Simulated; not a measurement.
# Transmission past a defect: armchair GaN nanoribbon (N = 4, H edges), Pt in place of one edge or surface Ga

Aim: how much does this defect scatter, and at which energies?

Main program and level: unnamed code; DFT PBE, plane waves, PAW; relaxation of a wire's period, in the first sound run; inputs show where later runs differ.

**1. The starting structure**

The cell holds 12 atoms: 4 Ga, 4 N and 4 H. Its edges and angles: a = 14.456 Å, b = 7.000 Å, c = 5.550 Å, α = 90.0°, β = 90.0°, γ = 90.0°. Vacuum lies along a and b. The structure's axis is c.

As a file:

```cif
data_structure
_symmetry_space_group_name_H-M 'P 1'
_symmetry_Int_Tables_number 1
_cell_length_a 14.4560
_cell_length_b 7.0000
_cell_length_c 5.5500
_cell_angle_alpha 90.000
_cell_angle_beta 90.000
_cell_angle_gamma 90.000
_cell_volume 561.62
loop_
_atom_site_label
_atom_site_type_symbol
_atom_site_fract_x
_atom_site_fract_y
_atom_site_fract_z
_atom_site_occupancy
Ga1 Ga 0.33377 0.50000 0.00000 1
Ga2 Ga 0.55543 0.50000 0.00000 1
N3 N 0.33377 0.50000 0.33333 1
N4 N 0.55543 0.50000 0.33333 1
H5 H 0.75792 0.50000 0.36216 1
H6 H 0.27267 0.50000 0.42523 1
Ga7 Ga 0.44460 0.50000 0.50000 1
Ga8 Ga 0.66626 0.50000 0.50000 1
N9 N 0.44460 0.50000 0.83333 1
N10 N 0.66626 0.50000 0.83333 1
H11 H 0.24211 0.50000 0.86216 1
H12 H 0.72737 0.50000 0.92523 1
```

**2. The relaxed wire**

Band widths follow the bond lengths, so the wire is relaxed first. The atoms and the third cell vector are free; the box across stays fixed as vacuum. A Fermi-Dirac smearing is set since the result may be a metal. The pressure printed is a third of the stress's trace over the whole box, vacuum included; only the stress along the axis is relaxed.

input.yaml reads:

```yaml
crystal:
  lattice:
    - [14.456, 0.0, 0.0]
    - [0.0, 7.0, 0.0]
    - [0.0, 0.0, 5.55]
  atoms:
    - { symbol: Ga, position: [0.33377275, 0.5, 0.0] }
    - { symbol: Ga, position: [0.555431161, 0.5, 0.0] }
    - { symbol: "N", position: [0.33377275, 0.5, 0.333333333] }
    - { symbol: "N", position: [0.555431161, 0.5, 0.333333333] }
    - { symbol: H, position: [0.757919115, 0.5, 0.362162162] }
    - { symbol: H, position: [0.272666917, 0.5, 0.425225225] }
    - { symbol: Ga, position: [0.444601955, 0.5, 0.5] }
    - { symbol: Ga, position: [0.666260367, 0.5, 0.5] }
    - { symbol: "N", position: [0.444601955, 0.5, 0.833333333] }
    - { symbol: "N", position: [0.666260367, 0.5, 0.833333333] }
    - { symbol: H, position: [0.242114001, 0.5, 0.862162162] }
    - { symbol: H, position: [0.727366199, 0.5, 0.925225225] }
kpoints:
  mp_grid: { grid: [1, 1, 15] }
scf:
  occupations: { method: fermi_dirac, width: 0.05 }
hamiltonian:
  xc: pbe
relax:
  cell: { fix: [a, b, alpha, beta, gamma] }
  max_steps: 60
```

On the command line:

```sh
dft run input.yaml --threads 4 --pin off --max-ram 16384MiB --backend cpu --events-out ev --progress --plain --runs-dir out
```

Numbers of over 12 decimals in the logs are rounded to 6 here.

The program printed:

```text
Engine: dft, aarch64-unknown-linux-gnu
Pseudopotentials: kind: paw
Pseudopotential: Ga, paw, valence charge 13, recommended cutoff 420 eV (normal), Ga.paw
Pseudopotential: N, paw, valence charge 5, recommended cutoff 420 eV (normal), N.paw
Pseudopotential: H, paw, valence charge 1, recommended cutoff 420 eV (normal), H.paw
Functional definition: PBE
  parameter kappa = 0.804
  parameter beta = 0.066725
  exchange = pbe_x(kappa = kappa, mu = beta*pi^2/3)
  correlation = pbe_c(beta = beta)
Crystal: 12 atoms, lattice volume = 561.616 Å³
Basis set: ecut = 420 eV, 10985 PW (Γ), exchange–correlation on 200×96×80 points (8 copies of the dense FFT grid, shifted against one another)
Bands: 50, of which v1, the nominal top of the filled ones, is band 38 counted from 1 (37 counted from 0)
Symmetry: 4 space group operations
Space group: Pmc21 (ITA 26), of the structure as read, at distance tolerance 8.3e-5 Å
k-points: 8 of 15 (time reversal used)
Non-local potential: Ga, projectors of the file, l = 0: 2, l = 1: 2, l = 2: 3, l = 3: 1
Non-local potential: N, projectors of the file, l = 0: 2, l = 1: 2, l = 2: 1
Non-local potential: H, projectors of the file, l = 0: 2, l = 1: 1
PAW form: soft (Blöchl's): semilocal exchange-correlation on the pseudo side does not see the compensation charge
PAW one-centre angular grid: Ga, 590 points (default); XC on 64 Gauss nodes
PAW one-centre angular grid: N, 110 points (default); XC on 64 Gauss nodes
PAW one-centre angular grid: H, 110 points (default); XC on 64 Gauss nodes
Initial density: superposition of atomic densities (neutral atoms: chi_scale 0, normalization atom), corrected by the library's trained network
Initial wavefunctions: pseudopotential atomic-orbital guess
Functional: x = pbe(κ = 0.804, μ = 0.219515), c = pbe(β = 0.066725)
SCF iter   1: F=—  HF=-16732.052448 eV  |F-HF|=—  |Δ(HF+E_count)|=         —  Δρ=1.92e-3  dr2=1.43e-2  ethr=1.77e-3  ⟨swp⟩=7.6  Hψ=1879  notcnv=0  defer=1
preconditioner: auto → Resta (q_TF=auto, 1.955 Å⁻¹)  ε∞=1.8  [insulator: Δε(μ)=3.186 eV  Ē_g=14.820 eV  σ=0.050 eV  W_gap=1.00  n_scr=70 (ndim 8)  ℏωp=13.7 eV  f_vac=0.673  D(μ)=0.00/eV (n_scr^D=0)  ε∞_Penn≈1.8  vacuum switching on, ρ_ref=1.6e-2 e/Å³]
SCF iter   2: F=—  HF=-16732.061020 eV  |F-HF|=—  |Δ(HF+E_count)|=   8.57e-3  Δρ=8.74e-4  dr2=3.92e-3  ethr=1.88e-5  ⟨swp⟩=2.0  Hψ=634  notcnv=0  defer=42
SCF iter   3: F=—  HF=-16732.063995 eV  |F-HF|=—  |Δ(HF+E_count)|=   2.98e-3  Δρ=5.29e-4  dr2=1.35e-3  ethr=5.16e-6  ⟨swp⟩=2.0  Hψ=668  notcnv=0  defer=42
SCF iter   4: F=—  HF=-16732.064509 eV  |F-HF|=—  |Δ(HF+E_count)|=   5.14e-4  Δρ=1.27e-4  dr2=9.77e-5  ethr=1.77e-6  ⟨swp⟩=2.6  Hψ=715  notcnv=0  defer=42
SCF iter   5: F=—  HF=-16732.064365 eV  |F-HF|=—  |Δ(HF+E_count)|=   1.44e-4  Δρ=4.87e-5  dr2=1.38e-5  ethr=1.29e-7  ⟨swp⟩=2.0  Hψ=691  notcnv=0  defer=42
SCF iter   6: F=—  HF=-16732.064368 eV  |F-HF|=—  |Δ(HF+E_count)|=   3.23e-6  Δρ=1.73e-5  dr2=1.37e-6  ethr=1.82e-8  ⟨swp⟩=2.0  Hψ=470  notcnv=0  defer=42
SCF iter   7: F=—  HF=-16732.064369 eV  |F-HF|=—  |Δ(HF+E_count)|=   1.18e-6  Δρ=6.16e-6  dr2=1.74e-7  ethr=1.80e-9  ⟨swp⟩=2.0  Hψ=658  notcnv=0  defer=42
SCF iter   8: F=-16732.064369 eV  HF=-16732.064369 eV  |F-HF|=2.20e-8  |Δ(HF+E_count)|=   1.77e-7  Δρ=1.43e-6  dr2=7.86e-9  ethr=1.32e-10  ⟨swp⟩=5.0  Hψ=1367  notcnv=0
SCF 1 converged in 8 iterations: F = -16732.064369 eV  dr2 = 7.86e-9
  greatest PAW one-centre occupation: 0.996 electrons in one spin orbital (limit 2), on the Ga atom at site 0 (counted from 0), in its partial waves of l = 2
relax step   1: F+E_penalty+E_count = -16732.06436924 eV  Δ(F+E_penalty+E_count) = +0.000e0 eV  max|allowed force component| = 5.161e-1 eV/Å  Δτ_max = 0.0000 Å  P = +0.062 GPa  Ω = 561.616 Å³  fix = [a, b, alpha, beta, gamma]  reactions: a +0.008, b +0.154 GPa  (8 SCF iters, dr2 threshold 1.00e-7 eV, accepted)
Crystal: 12 atoms, lattice volume = 562.928 Å³
Basis set: ecut = 420 eV, 10997 PW (Γ), exchange–correlation on 200×96×80 points (8 copies of the dense FFT grid, shifted against one another)
Initial density: handed on by an earlier stage of this run
Initial wavefunctions: those handed on with the density
iter 1 solved again at ethr=8.73e-5 eV; its pass at ethr=3.10e-3 eV (dr2=6.63e-2 eV) is discarded
SCF iter   1: F=—  HF=-16732.165354 eV  |F-HF|=—  |Δ(HF+E_count)|=         —  Δρ=4.09e-3  dr2=7.08e-2  ethr=8.73e-5  ⟨swp⟩=2.2  Hψ=2052  notcnv=0
preconditioner: auto → Resta (q_TF=auto, 1.954 Å⁻¹)  ε∞=1.8  [insulator: Δε(μ)=3.239 eV  Ē_g=14.810 eV  σ=0.050 eV  W_gap=1.00  n_scr=70 (ndim 8)  ℏωp=13.6 eV  f_vac=0.673  D(μ)=0.00/eV (n_scr^D=0)  ε∞_Penn≈1.8  vacuum switching on, ρ_ref=1.6e-2 e/Å³]
SCF iter   2: F=—  HF=-16732.146969 eV  |F-HF|=—  |Δ(HF+E_count)|=   1.84e-2  Δρ=1.86e-3  dr2=9.59e-3  ethr=8.73e-5  ⟨swp⟩=2.4  Hψ=614  notcnv=0
SCF iter   3: F=—  HF=-16732.146245 eV  |F-HF|=—  |Δ(HF+E_count)|=   7.24e-4  Δρ=7.77e-4  dr2=2.86e-3  ethr=1.26e-5  ⟨swp⟩=2.1  Hψ=702  notcnv=0
SCF iter   4: F=—  HF=-16732.145729 eV  |F-HF|=—  |Δ(HF+E_count)|=   5.16e-4  Δρ=2.48e-4  dr2=1.81e-4  ethr=3.76e-6  ⟨swp⟩=2.0  Hψ=702  notcnv=0
SCF iter   5: F=—  HF=-16732.145577 eV  |F-HF|=—  |Δ(HF+E_count)|=   1.52e-4  Δρ=8.01e-5  dr2=3.50e-5  ethr=2.38e-7  ⟨swp⟩=2.0  Hψ=560  notcnv=0
SCF iter   6: F=—  HF=-16732.145575 eV  |F-HF|=—  |Δ(HF+E_count)|=   1.62e-6  Δρ=2.52e-5  dr2=3.13e-6  ethr=4.60e-8  ⟨swp⟩=2.0  Hψ=517  notcnv=0
SCF iter   7: F=-16732.145576 eV  HF=-16732.145576 eV  |F-HF|=1.25e-7  |Δ(HF+E_count)|=   7.69e-7  Δρ=8.43e-6  dr2=2.63e-7  ethr=1.58e-9  ⟨swp⟩=5.0  Hψ=1379  notcnv=0
SCF 2 converged in 7 iterations: F = -16732.145576 eV  dr2 = 2.63e-7
  greatest PAW one-centre occupation: 0.996 electrons in one spin orbital (limit 2), on the Ga atom at site 7 (counted from 0), in its partial waves of l = 2
relax step   2: F+E_penalty+E_count = -16732.14557590 eV  Δ(F+E_penalty+E_count) = -8.121e-2 eV  max|allowed force component| = 2.419e-1 eV/Å  Δτ_max = 0.0483 Å  P = +0.017 GPa  Ω = 562.928 Å³  energy of the carried Pulay correction = -7.562e-4 eV  fix = [a, b, alpha, beta, gamma]  reactions: a -0.028, b +0.153 GPa  (7 SCF iters, dr2 threshold 1.20e-6 eV, accepted)
Crystal: 12 atoms, lattice volume = 564.362 Å³
Basis set: ecut = 420 eV, 11021 PW (Γ), exchange–correlation on 200×96×80 points (8 copies of the dense FFT grid, shifted against one another)
iter 1 solved again at ethr=3.62e-5 eV; its pass at ethr=3.10e-3 eV (dr2=2.75e-2 eV) is discarded
SCF iter   1: F=—  HF=-16732.162985 eV  |F-HF|=—  |Δ(HF+E_count)|=         —  Δρ=2.44e-3  dr2=2.32e-2  ethr=3.62e-5  ⟨swp⟩=2.5  Hψ=1790  notcnv=0
preconditioner: auto → Resta (q_TF=auto, 1.953 Å⁻¹)  ε∞=1.8  [insulator: Δε(μ)=3.230 eV  Ē_g=14.797 eV  σ=0.050 eV  W_gap=1.00  n_scr=70 (ndim 8)  ℏωp=13.6 eV  f_vac=0.674  D(μ)=0.00/eV (n_scr^D=0)  ε∞_Penn≈1.8  vacuum switching on, ρ_ref=1.6e-2 e/Å³]
SCF iter   2: F=—  HF=-16732.157366 eV  |F-HF|=—  |Δ(HF+E_count)|=   5.62e-3  Δρ=1.08e-3  dr2=3.28e-3  ethr=3.06e-5  ⟨swp⟩=2.0  Hψ=512  notcnv=0
SCF iter   3: F=—  HF=-16732.157228 eV  |F-HF|=—  |Δ(HF+E_count)|=   1.38e-4  Δρ=5.12e-4  dr2=1.46e-3  ethr=4.32e-6  ⟨swp⟩=2.0  Hψ=704  notcnv=0
SCF iter   4: F=—  HF=-16732.156976 eV  |F-HF|=—  |Δ(HF+E_count)|=   2.52e-4  Δρ=1.51e-4  dr2=8.28e-5  ethr=1.92e-6  ⟨swp⟩=2.0  Hψ=699  notcnv=0
SCF iter   5: F=—  HF=-16732.156840 eV  |F-HF|=—  |Δ(HF+E_count)|=   1.36e-4  Δρ=5.03e-5  dr2=1.32e-5  ethr=1.09e-7  ⟨swp⟩=2.0  Hψ=632  notcnv=0
SCF iter   6: F=-16732.156840 eV  HF=-16732.156840 eV  |F-HF|=1.83e-7  |Δ(HF+E_count)|=   3.43e-8  Δρ=1.54e-5  dr2=1.01e-6  ethr=1.58e-9  ⟨swp⟩=3.6  Hψ=1550  notcnv=0
SCF 3 converged in 6 iterations: F = -16732.156840 eV  dr2 = 1.01e-6
relax step   3: F+E_penalty+E_count = -16732.15684013 eV  Δ(F+E_penalty+E_count) = -1.126e-2 eV  max|allowed force component| = 6.906e-2 eV/Å  Δτ_max = 0.0326 Å  P = +0.041 GPa  Ω = 564.362 Å³  energy of the carried Pulay correction = -1.581e-3 eV  fix = [a, b, alpha, beta, gamma]  reactions: a +0.023, b +0.151 GPa  (6 SCF iters, dr2 threshold 1.20e-6 eV, accepted)
[...]
relax step   4: F+E_penalty+E_count = -16732.15742196 eV  Δ(F+E_penalty+E_count) = -5.818e-4 eV  max|allowed force component| = 2.444e-2 eV/Å  Δτ_max = 0.0107 Å  P = +0.051 GPa  Ω = 564.601 Å³  energy of the carried Pulay correction = -1.718e-3 eV  fix = [a, b, alpha, beta, gamma]  reactions: a +0.007, b +0.151 GPa  (6 SCF iters, dr2 threshold 2.98e-7 eV, accepted)
[...]
relax step   5: F+E_penalty+E_count = -16732.15738830 eV  Δ(F+E_penalty+E_count) = +3.366e-5 eV  max|allowed force component| = 4.751e-3 eV/Å  Δτ_max = 0.0031 Å  P = +0.051 GPa  Ω = 564.754 Å³  energy of the carried Pulay correction = -1.806e-3 eV  fix = [a, b, alpha, beta, gamma]  reactions: a +0.004, b +0.150 GPa  (6 SCF iters, dr2 threshold 3.73e-8 eV, accepted)
Initial wavefunctions: pseudopotential atomic-orbital guess (no wavefunctions were taken with the density)
iter 1 solved again at ethr=1.62e-7 eV; its pass at ethr=3.10e-3 eV (dr2=1.23e-4 eV) is discarded
SCF iter   1: F=—  HF=-16732.154715 eV  |F-HF|=—  |Δ(HF+E_count)|=         —  Δρ=8.73e-5  dr2=1.13e-6  ethr=1.62e-7  ⟨swp⟩=3.1  Hψ=2908  notcnv=0
preconditioner: auto → Resta (q_TF=auto, 1.953 Å⁻¹)  ε∞=1.8  [insulator: Δε(μ)=3.232 eV  Ē_g=14.789 eV  σ=0.050 eV  W_gap=1.00  n_scr=70 (ndim 8)  ℏωp=13.6 eV  f_vac=0.673  D(μ)=0.00/eV (n_scr^D=0)  ε∞_Penn≈1.8  vacuum switching on, ρ_ref=1.6e-2 e/Å³]
SCF iter   2: F=—  HF=-16732.157541 eV  |F-HF|=—  |Δ(HF+E_count)|=   2.83e-3  Δρ=4.38e-5  dr2=3.04e-7  ethr=1.49e-9  ⟨swp⟩=2.8  Hψ=754  notcnv=0
SCF iter   3: F=—  HF=-16732.158980 eV  |F-HF|=—  |Δ(HF+E_count)|=   1.44e-3  Δρ=8.61e-6  dr2=1.43e-7  ethr=4.00e-10  ⟨swp⟩=3.0  Hψ=794  notcnv=0
SCF iter   4: F=—  HF=-16732.159051 eV  |F-HF|=—  |Δ(HF+E_count)|=   7.09e-5  Δρ=1.65e-6  dr2=1.23e-8  ethr=1.88e-10  ⟨swp⟩=3.5  Hψ=807  notcnv=0
SCF iter   5: F=—  HF=-16732.159055 eV  |F-HF|=—  |Δ(HF+E_count)|=   4.49e-6  Δρ=9.81e-7  dr2=6.90e-9  ethr=1.62e-11  ⟨swp⟩=3.0  Hψ=555  notcnv=0
SCF iter   6: F=—  HF=-16732.159056 eV  |F-HF|=—  |Δ(HF+E_count)|=   4.21e-7  Δρ=4.43e-7  dr2=1.32e-9  ethr=9.08e-12  ⟨swp⟩=2.1  Hψ=705  notcnv=0
SCF iter   7: F=-16732.159056 eV  HF=-16732.159056 eV  |F-HF|=5.60e-10  |Δ(HF+E_count)|=   1.74e-8  Δρ=9.49e-8  dr2=4.73e-11  ethr=1.00e-12  ⟨swp⟩=3.6  Hψ=1536  notcnv=0
SCF 6 converged in 7 iterations: F = -16732.159056 eV  dr2 = 4.73e-11
relax step   6: F+E_penalty+E_count = -16732.15905564 eV  Δ(F+E_penalty+E_count) = -1.667e-3 eV  max|allowed force component| = 4.521e-3 eV/Å  Δτ_max = 0.0000 Å  P = +0.054 GPa  Ω = 564.754 Å³  fix = [a, b, alpha, beta, gamma]  reactions: a +0.002, b +0.161 GPa  stress off target by 1.54e-4 GPa on what of the cell is left free  SCF on the basis re-selected at this cell (its energy is not comparable with the rows above)  (7 SCF iters)
basis re-selected at this cell: Δ(F+E_penalty+E_count) = -1.667e-3 eV, ΔP = +0.004 GPa vs the last step (what re-selecting the basis moved, of the pressure what is left beyond the Pulay correction that the steps carried, after the strain that the cell walked since its last selection, with what the two solves' SCF thresholds leave and, on support functions, any second-order correction that the steps lacked; it is no m [...]
SCF converged after 7 iterations
Free energy (F): -16732.159056 eV
Harris-Foulkes:  -16732.159056 eV  (|F-HF|=5.60e-10)
Internal energy: -16732.159056 eV  (E = F + TS)
E sigma→0 (E₀):  -16732.159056 eV
Fermi energy:    -1.298327 eV
--- Per-component energies (eV) ---
  E_band       = -937.079056
  E_kinetic    = 1033.715898
  E_local      = -25355.753367  (includes V_loc(G=0)·N_el)
  E_nonlocal   = 1894.601781
  E_hartree    = 11899.319870
  E_xc         = -546.091521
  E_vxc        = -574.905011  (∫ρ·V_xc dr)
  E_paw        = -8472.761261  (= ΣΔE_a)
  E_vpaw       = -1733.371996  (= ΣTr[D̂ρ^β])
  E_aug_tail   = -0.005216  (compensation charges beyond the density's cutoff)
  E_ewald      = 2814.814760
  E_smearing   = -0.000000  (= −TS)
  E_closure    = -0.000000  (closes the sum)
  Σ components = -16732.159056   (vs F -16732.159056, Δ=0.00e0)
--- Forces (eV/Å), atoms counted from 1 ---
  atom   1  Ga    -0.00087142     0.00000000    -0.00024517
  atom   2  Ga     0.00163416    -0.00000000    -0.00114093
  atom   3  N      0.00452132    -0.00000000     0.00163215
  atom   4  N     -0.00046687     0.00000000     0.00006089
  atom   5  H      0.00083341    -0.00000000     0.00000059
  atom   6  H     -0.00304281     0.00000000    -0.00030812
  atom   7  Ga    -0.00163416     0.00000000    -0.00114093
  atom   8  Ga     0.00087142    -0.00000000    -0.00024517
  atom   9  N      0.00046687    -0.00000000     0.00006089
  atom  10  N     -0.00452132     0.00000000     0.00163215
  atom  11  H     -0.00083341     0.00000000     0.00000059
  atom  12  H      0.00304281    -0.00000000    -0.00030812
  max |Σ_I F_I| component: 1.19e-6 eV/Å
--- Stress (GPa, compression-positive) ---
        0.001661      -0.000000       0.000000
       -0.000000       0.161104       0.000000
        0.000000       0.000000       0.000154
  P = ⅓ Tr σ = 0.0543 GPa (0.543 kbar)
--- Relaxed structure (5 steps of the walk, 5 accepted, 1 SCFs on fresh bases) ---
  F+E_penalty+E_count = -16732.15905564 eV   max|allowed force component| = 4.521e-3 eV/Å   (the final SCF, on the basis selected at the relaxed cell)
  cell:  # Å, volume = 564.7543 Å³
    - [14.456, 0.0, 0.0]
    - [0.0, 7.0, 0.0]
    - [0.0, 0.0, 5.581018]
  atoms:
    - { symbol: Ga, position: [0.331251, 0.5, -0.00138429] }
    - { symbol: Ga, position: [0.554079, 0.5, 0.0066807] }
    - { symbol: N, position: [0.339034, 0.5, 0.326642] }
    - { symbol: N, position: [0.556713, 0.5, 0.338569] }
    - { symbol: H, position: [0.763010, 0.5, 0.363976] }
    - { symbol: H, position: [0.278394, 0.5, 0.419571] }
    - { symbol: Ga, position: [0.445954, 0.5, 0.506681] }
    - { symbol: Ga, position: [0.668782, 0.5, 0.498616] }
    - { symbol: N, position: [0.443320, 0.5, 0.838569] }
    - { symbol: N, position: [0.660999, 0.5, 0.826642] }
    - { symbol: H, position: [0.237023, 0.5, 0.863976] }
    - { symbol: H, position: [0.721639, 0.5, 0.919571] }
```

Elapsed: 27 s, on 4 threads of Arm Neoverse V2, shared host; peak memory 0.96 GiB.

Step by step:

```csv
step,energy less that of the first step (eV),largest force component (eV/Å),pressure (GPa),volume (Å³)
1,0.0000,0.5161,0.06,561.62
2,-0.0812,0.2419,0.02,562.93
3,-0.0925,0.0691,0.04,564.36
4,-0.0931,0.0244,0.05,564.60
5,-0.0930,0.0048,0.05,564.75
6*,-0.0947,0.0045,0.05,564.75
```

Relaxation steps marked * repeat the geometry before them on a plane-wave basis chosen anew for their cell, so energy and pressure can jump there.

Forces are held to the 4 operations that the run works with; a distortion that breaks them can't arise in this run.

```csv
cell as run,before,after,change
c (Å),5.550,5.581,+0.6 %
```

The atoms that moved most (Å, along periodic axes as changes of fractional coordinates times the final cell, across vacuum about the mean position):

```csv
atom,dx,dy,dz,length
H6,0.083,0.000,-0.032,0.089
H12,-0.083,0.000,-0.032,0.089
N10,-0.076,0.000,-0.037,0.085
N3,0.076,0.000,-0.037,0.085
H5,0.074,0.000,0.010,0.074
H11,-0.074,0.000,0.010,0.074
Ga7,0.020,0.000,0.037,0.042
Ga2,-0.020,0.000,0.037,0.042
```

Final coordinates:

```xyz
12
Lattice="14.4560 0.0000 0.0000 0.0000 7.0000 0.0000 0.0000 0.0000 5.5810" Properties=species:S:1:pos:R:3
Ga    4.7886    3.5000   -0.0077
Ga    8.0098    3.5000    0.0373
N     4.9011    3.5000    1.8230
N     8.0478    3.5000    1.8896
H    11.0301    3.5000    2.0314
H     4.0245    3.5000    2.3416
Ga    6.4467    3.5000    2.8278
Ga    9.6679    3.5000    2.7828
N     6.4086    3.5000    4.6801
N     9.5554    3.5000    4.6135
H     3.4264    3.5000    4.8219
H    10.4320    3.5000    5.1321
```

Numbers from this step:

- cell length along the wire: 5.581 Å

The cell's length comes to 5.581 Å with spin left out.

[end of part 1 of 4]

[Logs are printed without paths, hosts, clocks, repeated set-up lines and the standing remarks that a program may print on its own settings, such as how far it seeks lower states.]

[Hosts, paths, dates, database ids (printed as entryN), source tags and the programs' standing remarks are cut or masked in the printed files.]
